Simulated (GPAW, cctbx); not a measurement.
## By hand: from a DFT structure factor to an extinction distance in (ZnS)1(ZnSe)1

(ZnS)1(ZnSe)1, P-4m2 (no. 115), a = 3.9555 Å, b = 3.9555 Å, c = 5.5918 Å, α = 90.00°, β = 90.00°, γ = 90.00°.

| atom | mult. | x | y | z |
| --- | --- | --- | --- | --- |
| Se1 | 1 | 1/2 | 1/2 | 1/2 |
| Zn1 | 2 | 1/2 | 0 | 0.7629 |
| S1 | 1 | 0 | 0 | 0 |

The cell is a (ZnS)1(ZnSe)1 superlattice along [001] of the zinc-blende type, started at the mean lattice constant and relaxed freely, with no substrate.

A DFT run (GPAW, PBE, 450 eV, 6×6×5 k-points (along the axes of the calculation cell), Fermi–Dirac width 0.05 eV) gives the static X-ray structure factor of 100 as 16.887 e for the conventional cell; superposed free atoms give 16.924 e. **Problem.** Find the Fourier component V of the crystal potential and the two-beam extinction distance at 80 kV in both cases.

**1. Geometry**

The cell volume is Ω = 87.49 Å³ and d(100) = 3.9555 Å, so g = 1/d = 0.2528 Å⁻¹.

**2. The nuclei**

Electrons feel nuclei as well as electrons, so the nuclear charges are summed with the same phases.

Phase sums Σ exp(2πi h·x), turned so that the total is real and positive: Se +1.000, Zn 0.000, S -1.000. Then F_Z = 34 × (+1.000) + 30 × (0.000) + 16 × (-1.000) = 18.00 e. The electron term has the same sign for this reflection.

**3. Mott–Bethe**

Poisson's equation, term by term, gives V = (e/4πε₀)(F_Z − F)/(πΩg²), with e/4πε₀ = 14.3996 V Å.

The prefactor is 14.3996 × 3.9555²/(π × 87.49) = 0.81968 V per electron. Free atoms: (18.00 − 16.924) × 0.81968 = 0.882 V. Crystal: (18.00 − 16.887) × 0.81968 = 0.912 V. F changes by -0.22 % and V by +3.4 %: the same 0.04 e is measured against F_Z − F = 1.1 e in place of F = 16.9 e.

**4. Extinction distance**

In the two-beam case ξ = 1/(λU) with U = 2γm₀eV/h², that is ξ = 150.41 V Å²/(γλV).

At 80 kV, λ = 0.04176 Å and γ = 1.1566. Free atoms: ξ = 3531 Å. Crystal: ξ = 3414 Å. The thickness fringes go as sin²(πt/ξ), so the two patterns slip by a quarter of a period when t|1/ξ₁ − 1/ξ₀| = 1/4, at t ≈ 2567 nm, thicker than usual samples. Thermal motion, absorption and many-beam coupling, left out here, change a real pattern.

**5. Answer**

V(100) is 0.91 V against 0.88 V, and ξ is 3414 against 3531 Å. Limits: static atoms, two beams.

Wall times of the underlying runs (Zn2SeS), on shared hosts:

| program | run | level | atoms | k-mesh | cutoff | hardware | wall time |
| --- | --- | --- | --- | --- | --- | --- | --- |
| GPAW | relaxation | PBE | 4 | 6×6×4 | 570 eV | 4 MPI ranks of Arm Neoverse V1 | 40 s |
| GPAW | SCF and density | PBE | 4 | 6×6×5 | 450 eV | 4 MPI ranks of Arm Neoverse V1 | 9.9 s |
| cctbx | structure factors | – | – | – | – | 1 thread of Arm Neoverse V1 | 0.3 s |

Each time is that of one step. Some steps read the files of earlier runs, which need not all be listed here.
